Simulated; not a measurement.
Entries from a set of simulations; values are calculated unless marked as measured.

## Lattice dynamics of CdCl2 (model cell, started as fluorite)

Symmetry: Fm-3m, No. 225, cubic system. The conventional cell has a = 6.369 Å, b = 6.369 Å, c = 6.369 Å, α = 90.00°, β = 90.00°, γ = 90.00°. Nearest to Cd lie 8 Cl at 2.76 Å. Cl has 4 Cd at 2.76 Å nearest. Farther neighbours and most contacts between anions are not listed.

| Property | Result |
| --- | --- |
| method | DFT LDA, scalar-relativistic, plane waves, PAW |
| program | unnamed code |
| settings of one run | cutoff 420 eV, 8×8×8 k-mesh, 4×4×4 q-mesh, fixed occupations |
| cost | 5 runs, 3 min in all on 4 threads of Intel Xeon Platinum 8488C (Sapphire Rapids), shared host (the runs of this entry) |
| notes | The structure was built from a prototype and need not be the compound’s stable phase. The program’s warnings: phonon interpolation lacks quadrupole term and vibrations at or below zero. The program warns that the interpolation holds no quadrupole term, so branches close to Γ can be off in this crystal. The starting cell was built on a prototype and not taken from a measurement, so the phase need not exist. These are harmonic frequencies at zero temperature: anharmonic shifts, linewidths and thermal expansion are left out. |
| space group after relaxation (within 0.01 Å) | Fm-3m |
| volume per atom | 21.5 Å³ |
| gap on the k-mesh | 1.44 eV |
| highest optical mode at the zone centre (no LO-TO term) | 207 cm⁻¹ |
| top of the zone-centre spectrum with the field | 207 cm⁻¹ |
| lowest optical zone-centre mode | 105 cm⁻¹ |
| mean high-frequency dielectric constant | 4.59 |
| mean static dielectric constant | 17.0 |
| largest Born charge (third of the trace) | 2.80 e |
| lowest mode on the q mesh (acoustic modes at Γ apart) | -149 cm⁻¹ |
| highest frequency on the path or at a solved wavevector | 265 cm⁻¹ |
| imaginary modes on the 4×4×4 q mesh | yes |

Modes are clearly imaginary (beyond 10i cm⁻¹) at 5 of the 8 irreducible wavevectors, most at q = (0, -0.5, -0.5) (149.4i cm⁻¹), so this structure is not a minimum of the energy. Without the field, the optical modes at Γ span 105 to 207 cm⁻¹.

[Hosts, paths, dates, database ids (printed as entryN), source tags and the programs' standing remarks are cut or masked in the printed files.]
